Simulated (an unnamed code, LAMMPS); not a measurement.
# Relaxing glassy 48SiO2-28Al2O3-12SrO-12ZnO (mol %) (132 atoms), part 2 of 3

How does glassy 48SiO2-28Al2O3-12SrO-12ZnO (mol %) (132 atoms) relax, and what do bonds, charges and levels look like afterwards?

unnamed code; Kohn-Sham DFT, PBE, PAW (set soft_2), plane waves.

The cell: 19 Si, 22 Al, 5 Sr, 5 Zn and 81 O. The quench rate of 10 K/ps is orders of magnitude faster than experiment. The network of bonds at the start is that of the classical potential that made the cell. The Brillouin zone is sampled at Γ only, in a cell whose shortest periodic width is 12 Å.

So far. Step 3 (Single point at the start): Neighbours are counted within 2.19 Å (O-Al), 2.08 Å (O-Si), 3.23 Å (O-Sr), 2.48 Å (O-Zn).

## Step 4: Relaxation

With the cell held, the atoms are moved downhill towards a nearby minimum.

The input, input.yaml:

```yaml
crystal:
  lattice:
    - [11.8489, 0.0, 0.0]
    - [0.0, 11.8489, 0.0]
    - [0.0, 0.0, 11.8489]
  atoms:
    [... the 132 atom lines of step 3 ...]
kpoints:
  mp_grid: { grid: [1, 1, 1] }
hamiltonian:
  xc: pbe
scf:
  occupations: { method: fixed }
output:
  forces: true
relax:
  f_tol: 0.05
  max_steps: 200
```

Run with:

```console
$ dft run input.yaml --threads 4 --pin off --max-ram 8192MiB --backend cpu --events-out ev --progress --plain --runs-dir out
```

Numbers of over 12 decimals in the logs are rounded to 6 here.

What it wrote:

```text
[...]
Crystal: 132 atoms, lattice volume = 1663.543 Å³
Basis set: ecut = 420 eV, 32531 PW (Γ), exchange–correlation on 160×160×160 points (8 copies of the dense FFT grid, shifted against one another)
Bands: 501, of which v1, the nominal top of the filled ones, is band 369 counted from 1 (368 counted from 0)
Symmetry: 1 space group operations
[...]
k-points: 1
[...]
SCF iter   1: F=—  HF=-104336.434818 eV  |F-HF|=—  |Δ(HF+E_count)|=         —  Δρ=2.11e-3  dr2=1.22e-1  ethr=1.77e-3  ⟨swp⟩=6.0  Hψ=1840  notcnv=0  defer=128
[...]
SCF iter   3: F=—  HF=-104336.428846 eV  |F-HF|=—  |Δ(HF+E_count)|=   9.91e-4  Δρ=5.75e-4  dr2=8.36e-3  ethr=4.35e-6  ⟨swp⟩=2.0  Hψ=740  notcnv=0  defer=113
automatic band count: iteration 3 solves 484 bands in place of 501: the levels show a gap, and the empty bands left out lie too high to hold charge; the band table lists the bands solved (type scf.n_extra_bands for more)
SCF iter   4: F=—  HF=-104336.427847 eV  |F-HF|=—  |Δ(HF+E_count)|=   9.99e-4  Δρ=1.75e-4  dr2=5.85e-4  ethr=1.13e-6  ⟨swp⟩=2.0  Hψ=736  notcnv=0  defer=113
[...]
SCF iter   6: F=-104336.427933 eV  HF=-104336.427939 eV  |F-HF|=5.89e-6  |Δ(HF+E_count)|=   2.68e-5  Δρ=3.56e-5  dr2=1.85e-5  ethr=8.47e-9  ⟨swp⟩=2.0  Hψ=1595  notcnv=0
SCF 1 converged in 6 iterations: F = -104336.427933 eV  dr2 = 1.85e-5
[...]
relax step   1: F+E_penalty+E_count = -104336.42793331 eV  Δ(F+E_penalty+E_count) = +0.000e0 eV  max|allowed force component| = 2.807e0 eV/Å  Δτ_max = 0.0000 Å  (6 SCF iters, dr2 threshold 6.25e-5 eV, accepted)
[... from here on, the SCF cycles and remarks between the steps are left out ...]
relax step   2: F+E_penalty+E_count = -104338.93851583 eV  Δ(F+E_penalty+E_count) = -2.511e0 eV  max|allowed force component| = 1.464e0 eV/Å  Δτ_max = 0.1948 Å  (7 SCF iters, dr2 threshold 1.00e-4 eV, accepted)
relax step   3: F+E_penalty+E_count = -104340.44131372 eV  Δ(F+E_penalty+E_count) = -1.503e0 eV  max|allowed force component| = 1.740e0 eV/Å  Δτ_max = 0.1464 Å  (7 SCF iters, dr2 threshold 1.00e-4 eV, accepted)
relax step   4: F+E_penalty+E_count = -104341.14698083 eV  Δ(F+E_penalty+E_count) = -7.057e-1 eV  max|allowed force component| = 5.171e-1 eV/Å  Δτ_max = 0.2000 Å  (8 SCF iters, dr2 threshold 1.00e-4 eV, accepted)
relax step   5: F+E_penalty+E_count = -104341.30901678 eV  Δ(F+E_penalty+E_count) = -1.620e-1 eV  max|allowed force component| = 4.868e-1 eV/Å  Δτ_max = 0.2000 Å  (8 SCF iters, dr2 threshold 2.36e-5 eV, accepted)
relax step   6: F+E_penalty+E_count = -104341.46550624 eV  Δ(F+E_penalty+E_count) = -1.565e-1 eV  max|allowed force component| = 5.785e-1 eV/Å  Δτ_max = 0.2000 Å  (7 SCF iters, dr2 threshold 2.09e-5 eV, accepted)
relax step   7: F+E_penalty+E_count = -104341.54670319 eV  Δ(F+E_penalty+E_count) = -8.120e-2 eV  max|allowed force component| = 1.967e-1 eV/Å  Δτ_max = 0.0930 Å  (5 SCF iters, dr2 threshold 1.00e-4 eV, accepted)
relax step   8: F+E_penalty+E_count = -104341.59067142 eV  Δ(F+E_penalty+E_count) = -4.397e-2 eV  max|allowed force component| = 3.027e-1 eV/Å  Δτ_max = 0.2000 Å  (9 SCF iters, dr2 threshold 4.47e-6 eV, accepted)
relax step   9: F+E_penalty+E_count = -104341.64619739 eV  Δ(F+E_penalty+E_count) = -5.553e-2 eV  max|allowed force component| = 1.732e-1 eV/Å  Δτ_max = 0.0596 Å  (6 SCF iters, dr2 threshold 1.06e-5 eV, accepted)
relax step  10: F+E_penalty+E_count = -104341.74154850 eV  Δ(F+E_penalty+E_count) = -9.535e-2 eV  max|allowed force component| = 1.986e-1 eV/Å  Δτ_max = 0.2000 Å  (7 SCF iters, dr2 threshold 9.83e-6 eV, accepted)
relax step  11: F+E_penalty+E_count = -104341.81863910 eV  Δ(F+E_penalty+E_count) = -7.709e-2 eV  max|allowed force component| = 2.966e-1 eV/Å  Δτ_max = 0.1944 Å  (7 SCF iters, dr2 threshold 1.29e-5 eV, accepted)
relax step  12: F+E_penalty+E_count = -104341.85321637 eV  Δ(F+E_penalty+E_count) = -3.458e-2 eV  max|allowed force component| = 3.029e-1 eV/Å  Δτ_max = 0.0691 Å  (5 SCF iters, dr2 threshold 8.79e-5 eV, accepted)
relax step  13: F+E_penalty+E_count = -104341.92481993 eV  Δ(F+E_penalty+E_count) = -7.160e-2 eV  max|allowed force component| = 3.198e-1 eV/Å  Δτ_max = 0.2000 Å  (7 SCF iters, dr2 threshold 9.18e-5 eV, accepted)
relax step  14: F+E_penalty+E_count = -104342.00642573 eV  Δ(F+E_penalty+E_count) = -8.161e-2 eV  max|allowed force component| = 5.066e-1 eV/Å  Δτ_max = 0.1972 Å  (7 SCF iters, dr2 threshold 1.00e-4 eV, accepted)
relax step  15: F+E_penalty+E_count = -104342.06340579 eV  Δ(F+E_penalty+E_count) = -5.698e-2 eV  max|allowed force component| = 7.109e-1 eV/Å  Δτ_max = 0.0964 Å  (6 SCF iters, dr2 threshold 1.00e-4 eV, accepted)
relax step  16: F+E_penalty+E_count = -104342.17001064 eV  Δ(F+E_penalty+E_count) = -1.066e-1 eV  max|allowed force component| = 5.471e-1 eV/Å  Δτ_max = 0.2000 Å  (6 SCF iters, dr2 threshold 1.00e-4 eV, accepted)
relax step  17: F+E_penalty+E_count = -104342.20726795 eV  Δ(F+E_penalty+E_count) = -3.726e-2 eV  max|allowed force component| = 5.426e-1 eV/Å  Δτ_max = 0.2000 Å  (7 SCF iters, dr2 threshold 1.00e-4 eV, accepted)
relax step  18: F+E_penalty+E_count = -104342.28166265 eV  Δ(F+E_penalty+E_count) = -7.439e-2 eV  max|allowed force component| = 2.170e-1 eV/Å  Δτ_max = 0.0818 Å  (5 SCF iters, dr2 threshold 1.00e-4 eV, accepted)
relax step  19: F+E_penalty+E_count = -104342.32509535 eV  Δ(F+E_penalty+E_count) = -4.343e-2 eV  max|allowed force component| = 1.515e-1 eV/Å  Δτ_max = 0.0729 Å  (7 SCF iters, dr2 threshold 7.53e-6 eV, accepted)
relax step  20: F+E_penalty+E_count = -104342.31747890 eV  Δ(F+E_penalty+E_count) = +7.616e-3 eV  max|allowed force component| = 3.745e-1 eV/Å  Δτ_max = 0.1389 Å  (8 SCF iters, dr2 threshold 3.67e-6 eV, rejected (line search))
relax step  21: F+E_penalty+E_count = -104342.35451178 eV  Δ(F+E_penalty+E_count) = -2.942e-2 eV  max|allowed force component| = 9.412e-2 eV/Å  Δτ_max = 0.0694 Å  (9 SCF iters, accepted)
relax step  22: F+E_penalty+E_count = -104342.35979733 eV  Δ(F+E_penalty+E_count) = -5.286e-3 eV  max|allowed force component| = 7.944e-2 eV/Å  Δτ_max = 0.0178 Å  (6 SCF iters, dr2 threshold 3.42e-6 eV, accepted)
relax step  23: F+E_penalty+E_count = -104342.36199520 eV  Δ(F+E_penalty+E_count) = -2.198e-3 eV  max|allowed force component| = 9.777e-2 eV/Å  Δτ_max = 0.0451 Å  (9 SCF iters, accepted)
relax step  24: F+E_penalty+E_count = -104342.35542301 eV  Δ(F+E_penalty+E_count) = +6.572e-3 eV  max|allowed force component| = 1.062e-1 eV/Å  Δτ_max = 0.0949 Å  (7 SCF iters, dr2 threshold 6.81e-6 eV, rejected (line search))
relax step  25: F+E_penalty+E_count = -104342.36537956 eV  Δ(F+E_penalty+E_count) = -3.384e-3 eV  max|allowed force component| = 8.102e-2 eV/Å  Δτ_max = 0.0352 Å  (9 SCF iters, accepted)
relax step  26: F+E_penalty+E_count = -104342.36696023 eV  Δ(F+E_penalty+E_count) = -1.581e-3 eV  max|allowed force component| = 2.749e-2 eV/Å  Δτ_max = 0.0077 Å  (5 SCF iters, dr2 threshold 4.51e-6 eV, accepted)
relax step  27: F+E_penalty+E_count = -104342.36696151 eV  Δ(F+E_penalty+E_count) = -1.289e-6 eV  max|allowed force component| = 2.749e-2 eV/Å  Δτ_max = 0.0000 Å  (4 SCF iters, accepted)
SCF converged after 4 iterations
Free energy (F): -104342.366962 eV
[...]
Internal energy: -104342.366962 eV  (E = F + TS)
E sigma→0 (E₀):  -104342.366962 eV
Fermi energy:    4.710971 eV
[...]
--- Forces (eV/Å), atoms counted from 1 ---
  atom   1  Si     0.00356427     0.00769336    -0.00117147
  atom   2  Si    -0.00415578    -0.00308555    -0.00365476
  atom   3  Si    -0.00235830     0.00066870     0.00349923
  atom   4  Si     0.00692762    -0.00515789    -0.00206515
  atom   5  Si     0.00853097    -0.00663825     0.01485576
  atom   6  Si    -0.00538573     0.00632647    -0.00108737
  atom   7  Si     0.00568996     0.00167872     0.00121099
  atom   8  Si    -0.00902318    -0.00712047     0.00175848
  atom   9  Si    -0.00223432     0.00057581     0.00487617
  atom  10  Si     0.00382266    -0.00494876    -0.00491086
  atom  11  Si     0.00031236    -0.00229678    -0.00362968
  atom  12  Si     0.01897907    -0.01088810    -0.01346678
  atom  13  Si     0.00288804    -0.00457533     0.00097338
  atom  14  Si    -0.00953245    -0.00743817    -0.01089603
[...]
atom 131  O     -0.00538993    -0.00213798     0.00159877
  atom 132  O     -0.00603460    -0.00798569    -0.00988231
  max |Σ_I F_I| component: 2.51e-4 eV/Å
--- Relaxed structure (27 steps of the walk, 25 accepted, 0 SCFs on fresh bases) ---
  F+E_penalty+E_count = -104342.36696151 eV   max|allowed force component| = 2.749e-2 eV/Å
  atoms:
    - { symbol: Si, position: [0.745434, 0.818402, 0.565392] }
    - { symbol: Si, position: [0.793249, 0.540310, 0.319449] }
    - { symbol: Si, position: [0.865551, 0.976689, 0.716801] }
    - { symbol: Si, position: [0.355002, 0.473599, 0.300873] }
[...]
- { symbol: O, position: [0.508139, 0.881678, 0.949822] }
```

Elapsed: 7.7 min, on 4 threads of Arm Neoverse V2, shared host; peak memory 2.3 GiB.

The steps of the relaxation (22 of 27):

| step | energy less that of the first step (eV) | largest force component (eV/Å) |
| --- | --- | --- |
| 1 | 0.0000 | 2.8067 |
| 2 | -2.5106 | 1.4637 |
| 3 | -4.0134 | 1.7405 |
| 5 | -4.8811 | 0.4868 |
| 6 | -5.0376 | 0.5785 |
| 7 | -5.1188 | 0.1967 |
| 8 | -5.1627 | 0.3027 |
| 10 | -5.3136 | 0.1986 |
| 11 | -5.3907 | 0.2966 |
| 12 | -5.4253 | 0.3029 |
| 13 | -5.4969 | 0.3198 |
| 15 | -5.6355 | 0.7109 |
| 16 | -5.7421 | 0.5471 |
| 17 | -5.7793 | 0.5426 |
| 18 | -5.8537 | 0.2170 |
| 20 | -5.8895 | 0.3745 |
| 21 | -5.9266 | 0.0941 |
| 22 | -5.9319 | 0.0794 |
| 23 | -5.9341 | 0.0978 |
| 25 | -5.9374 | 0.0810 |
| 26 | -5.9390 | 0.0275 |
| 27 | -5.9390 | 0.0275 |

Relaxation steps 20, 24 were tried and not accepted.

The atoms that moved most (Å):

| atom | dx | dy | dz | length |
| --- | --- | --- | --- | --- |
| O105 | 0.468 | 0.846 | -0.505 | 1.091 |
| O96 | 0.736 | -0.305 | 0.468 | 0.924 |
| O66 | -0.404 | 0.117 | -0.639 | 0.765 |
| O90 | 0.659 | 0.343 | -0.158 | 0.760 |
| O112 | -0.238 | -0.308 | 0.527 | 0.655 |
| O116 | 0.004 | 0.565 | -0.175 | 0.591 |
| O125 | -0.463 | -0.066 | -0.347 | 0.582 |
| O129 | -0.557 | -0.128 | -0.081 | 0.577 |

The relaxation changed the energy by -45.0 meV/atom, and atoms moved by 0.32 Å r.m.s., 1.1 Å at most.

## Step 5: Local order after relaxation

Bonds before and after, by the cutoffs listed below:

| pair | bonds before | bonds after | mean before (Å) | mean after (Å) | spread before (Å) | spread after (Å) |
| --- | --- | --- | --- | --- | --- | --- |
| O-Al | 91 | 93 | 1.772 | 1.797 | 0.087 | 0.075 |
| O-Si | 76 | 76 | 1.606 | 1.638 | 0.039 | 0.036 |
| O-Zn | 20 | 21 | 2.034 | 2.046 | 0.105 | 0.099 |

Density 3.18 g/cm³, 12.60 Å³ an atom.

g(r), total and by pair (bins of 0.2 Å):

| r (Å) | total | O-O | O-Al | O-Si | O-Sr | O-Zn | Al-Al |
| --- | --- | --- | --- | --- | --- | --- | --- |
| 1.50 | 0.28 | 0.00 | 0.00 | 1.56 | 0.00 | 0.00 | 0.00 |
| 1.70 | 3.38 | 0.00 | 7.38 | 10.62 | 0.00 | 0.00 | 0.00 |
| 1.90 | 0.80 | 0.00 | 3.12 | 0.00 | 0.00 | 3.44 | 0.00 |
| 2.10 | 0.26 | 0.00 | 0.26 | 0.00 | 0.00 | 4.50 | 0.00 |
| 2.30 | 0.06 | 0.04 | 0.00 | 0.00 | 0.63 | 0.30 | 0.00 |
| 2.50 | 0.50 | 0.85 | 0.00 | 0.00 | 3.59 | 0.25 | 0.00 |
| 2.70 | 1.61 | 3.88 | 0.10 | 0.00 | 1.80 | 0.24 | 0.72 |
| 2.90 | 1.06 | 1.98 | 0.09 | 0.05 | 1.35 | 0.40 | 0.99 |
| 3.10 | 1.14 | 1.16 | 0.57 | 0.43 | 1.01 | 0.50 | 4.82 |
| 3.30 | 1.15 | 0.80 | 0.90 | 1.05 | 0.88 | 1.19 | 1.52 |
| 3.50 | 0.94 | 0.82 | 1.13 | 1.26 | 0.53 | 0.54 | 0.23 |
| 3.70 | 0.82 | 0.42 | 1.31 | 1.28 | 0.23 | 0.70 | 0.20 |
| 3.90 | 0.94 | 0.62 | 1.25 | 1.21 | 1.16 | 2.03 | 0.36 |
| 4.10 | 1.04 | 0.61 | 1.60 | 1.44 | 1.36 | 0.88 | 0.67 |
| 4.30 | 1.20 | 0.73 | 1.73 | 1.98 | 0.78 | 1.32 | 0.15 |
| 4.50 | 1.06 | 0.87 | 1.33 | 1.15 | 1.22 | 1.61 | 1.78 |
| 4.70 | 1.00 | 1.13 | 0.74 | 0.84 | 0.88 | 1.64 | 1.10 |
| 4.90 | 1.02 | 1.44 | 0.54 | 0.54 | 1.44 | 0.75 | 0.80 |
| 5.10 | 1.00 | 1.29 | 0.77 | 0.78 | 1.20 | 0.44 | 1.04 |
| 5.30 | 0.96 | 1.33 | 0.59 | 0.61 | 1.23 | 0.53 | 1.08 |
| 5.50 | 0.91 | 1.13 | 0.66 | 0.74 | 1.02 | 0.48 | 0.63 |
| 5.70 | 1.00 | 1.01 | 1.04 | 0.92 | 0.70 | 0.85 | 1.00 |

Bonds by pair of elements; cutoffs follow the first minimum of g(r), held within bounds set by covalent radii, and pairs that aren't listed don't count as bonded:

| pair A-B | cutoff (Å) | bonds | mean length (Å) | spread (Å) | shortest (Å) | B about A | A about B |
| --- | --- | --- | --- | --- | --- | --- | --- |
| O-Al | 2.43 | 93 | 1.80 | 0.075 | 1.70 | 1.15 | 4.23 |
| O-Si | 2.12 | 76 | 1.64 | 0.036 | 1.56 | 0.938 | 4 |
| O-Sr | 3.05 | 31 | 2.64 | 0.183 | 2.23 | 0.383 | 6.2 |
| O-Zn | 2.43 | 21 | 2.05 | 0.099 | 1.88 | 0.259 | 4.2 |

The cutoff for O-Sr falls short of the minimum of g(r), so counts run low and odd coordinations can be artefacts.

How many atoms have how many bonded neighbours:

| element | mean | 2 | 3 | 4 | 5 | 6 | 7 |
| --- | --- | --- | --- | --- | --- | --- | --- |
| Al | 4.23 | 0 | 0 | 17 | 5 | 0 | 0 |
| O | 2.73 | 26 | 51 | 4 | 0 | 0 | 0 |
| Si | 4 | 0 | 0 | 19 | 0 | 0 | 0 |
| Sr | 6.2 | 0 | 0 | 0 | 0 | 4 | 1 |
| Zn | 4.2 | 0 | 0 | 4 | 1 | 0 | 0 |

Bond angles, per cent of each kind in bins of 5°:

| angle (°) | O-Al-O | O-Si-O | O-Sr-O | Al-O-Si | O-Zn-O |
| --- | --- | --- | --- | --- | --- |
| 50–55 | 0.0 | 0.0 | 2.5 | 0.0 | 0.0 |
| 55–60 | 0.0 | 0.0 | 7.4 | 0.0 | 0.0 |
| 60–65 | 0.0 | 0.0 | 3.7 | 0.0 | 0.0 |
| 65–70 | 0.0 | 0.0 | 2.5 | 0.0 | 2.9 |
| 70–75 | 0.0 | 0.0 | 4.9 | 0.0 | 5.9 |
| 75–80 | 2.6 | 0.0 | 12.3 | 0.0 | 2.9 |
| 80–85 | 3.3 | 0.0 | 7.4 | 0.0 | 0.0 |
| 85–90 | 3.3 | 0.0 | 1.2 | 0.0 | 5.9 |
| 90–95 | 7.9 | 0.0 | 7.4 | 0.0 | 8.8 |
| 95–100 | 9.9 | 4.4 | 1.2 | 0.0 | 11.8 |
| 100–105 | 15.1 | 14.9 | 3.7 | 0.0 | 17.6 |
| 105–110 | 19.1 | 30.7 | 6.2 | 1.8 | 8.8 |
| 110–115 | 13.8 | 36.0 | 1.2 | 7.3 | 0.0 |
| 115–120 | 9.2 | 13.2 | 4.9 | 7.3 | 5.9 |
| 120–125 | 4.6 | 0.9 | 4.9 | 14.5 | 0.0 |
| 125–130 | 4.0 | 0.0 | 6.2 | 12.7 | 17.6 |
| 130–135 | 1.3 | 0.0 | 7.4 | 10.9 | 2.9 |
| 135–140 | 2.0 | 0.0 | 6.2 | 10.9 | 0.0 |
| 140–145 | 0.7 | 0.0 | 2.5 | 5.5 | 2.9 |
| 145–150 | 0.7 | 0.0 | 1.2 | 10.9 | 0.0 |
| 150–155 | 0.7 | 0.0 | 1.2 | 10.9 | 0.0 |
| 155–160 | 0.0 | 0.0 | 2.5 | 1.8 | 0.0 |
| 160–165 | 1.3 | 0.0 | 1.2 | 1.8 | 2.9 |
| 165–170 | 0.7 | 0.0 | 0.0 | 3.6 | 0.0 |
| 170–175 | 0.0 | 0.0 | 0.0 | 0.0 | 2.9 |

Bond angles (no mean is given where the spread exceeds 20°):

| angle | count | mean (°) | spread (°) |
| --- | --- | --- | --- |
| O-Al-O | 152 | 108 | 16 |
| O-Si-O | 114 | 109 | 5.3 |
| O-Sr-O | 81 | - | - |
| Al-O-Si | 55 | 134 | 14.7 |
| O-Zn-O | 34 | - | - |

Oxygen atoms by the number of network formers (Si, P, Ge, B, Al, As, Ga) bound to them:

| network formers bound to O | O atoms | per cent |
| --- | --- | --- |
| 0 | 0 | 0 |
| 1 | 5 | 6.2 |
| 2 | 64 | 79 |
| 3 | 12 | 14.8 |

Network units: each former by its oxygen neighbours and how many of them bridge to another former:

| former | O neighbours | bridging O | atoms |
| --- | --- | --- | --- |
| Si | 4 | 3 | 3 |
| Si | 4 | 4 | 16 |
| Al | 4 | 3 | 1 |
| Al | 4 | 4 | 16 |
| Al | 5 | 4 | 1 |
| Al | 5 | 5 | 4 |

Bond length by coordination (bonds to H left out):

| element | coordination | atoms | mean bond length (Å) |
| --- | --- | --- | --- |
| Al | 4 | 17 | 1.77 |
| Al | 5 | 5 | 1.86 |
| O | 2 | 26 | 1.67 |
| O | 3 | 51 | 1.93 |
| O | 4 | 4 | 2.15 |
| Sr | 6 | 4 | 2.63 |
| Sr | 7 | 1 | 2.67 |
| Zn | 4 | 4 | 2.03 |
| Zn | 5 | 1 | 2.10 |

Rings of the network by King's shortest-path rule, up to 12 atoms, one path for each pair of neighbours; H, halogens, alkali and alkaline-earth atoms are left out, and the last column divides by all other atoms, bonded or not:

| ring size (atoms) | rings | per network atom |
| --- | --- | --- |
| 4 | 7 | 0.055 |
| 6 | 20 | 0.157 |
| 8 | 43 | 0.339 |
| 10 | 41 | 0.323 |
| 12 | 25 | 0.197 |

For some of the pairs, g(r) has its first main peak near 2.7 Å (O-O), 1.8 Å (O-Al), 1.6 Å (O-Si), 2.5 Å (O-Sr), 2.0 Å (O-Zn) and 3.1 Å (Al-Al). The O-Al-O angle averages 108° with a spread of 16°. Counting bonds to Si and Al alone, not to Zn, 79 % of the oxygens join two of these atoms and 6 % one; 15 % join three. The commonest Al unit has 4 oxygens, 4 of them shared with other formers (16 of 22 atoms). Rings of 8 atoms are the most common (32 % of those counted); sizes run from 4 to 12, where the search stops.

[end of part 2 of 3]

[Logs are printed without paths, hosts, clocks, repeated set-up lines and the standing remarks that a program may print on its own settings, such as how far it seeks lower states.]

[Hosts, paths, dates, database ids (printed as entryN), source tags and the programs' standing remarks are cut or masked in the printed files.]
